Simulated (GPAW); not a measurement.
## Nb2CCl2 MXene monolayer: work function by functional and basis

The cell holds 5 atoms: 2 Cl, 2 Nb and 1 C. Cell: a = 3.323 Å, b = 3.323 Å, c = 23.739 Å, α = 90.0°, β = 90.0°, γ = 120.0°. Vacuum lies along c.

```xyz
5
Lattice="3.3226 0.0000 0.0000 -1.6613 2.8775 0.0000 0.0000 0.0000 23.7391" Properties=species:S:1:pos:R:3
Cl    0.0000    1.9183    9.0000
Nb    1.6613    0.9592   10.7949
C     0.0000    0.0000   11.8696
Nb    0.0000    1.9183   12.9442
Cl    1.6613    0.9592   14.7391
```

```yaml
method: GPAW, PAW setups; slab in vacuum (and 2 further levels or steps)
program: GPAW 26.7.0
settings_of_one_run: mode pw, cutoff 500 eV, PBE, k mesh (12, 12), fermi-dirac smearing, smearing width 0.05 eV, nbands 160, dipole on, probe 6.8 Å, vac 9 Å
cost: 10 runs, 52 min in all on 1 thread of Intel Xeon Platinum 8259CL at 2.50GHz (Skylake/Cascade Lake), shared host (the runs of this entry)
notes: The layer’s cell and atoms come from the relaxation; spin-orbit coupling and temperature are left out.
work_function_upper_and_lower_face: 4.142 and 4.155 eV
dipole_along_the_normal: 6.8e-4 e Å
```

With plane waves and PBE the work function is 4.14 eV on the upper face and 4.16 eV on the lower. Over the sound runs of the table the upper face's work function spans 4.043 (revPBE) to 4.590 eV (vdW-DF2).

[Logs are printed without paths, hosts, clocks, repeated set-up lines and the standing remarks that a program may print on its own settings, such as how far it seeks lower states.]

[Hosts, paths, dates, database ids (printed as entryN), source tags and the programs' standing remarks are cut or masked in the printed files.]
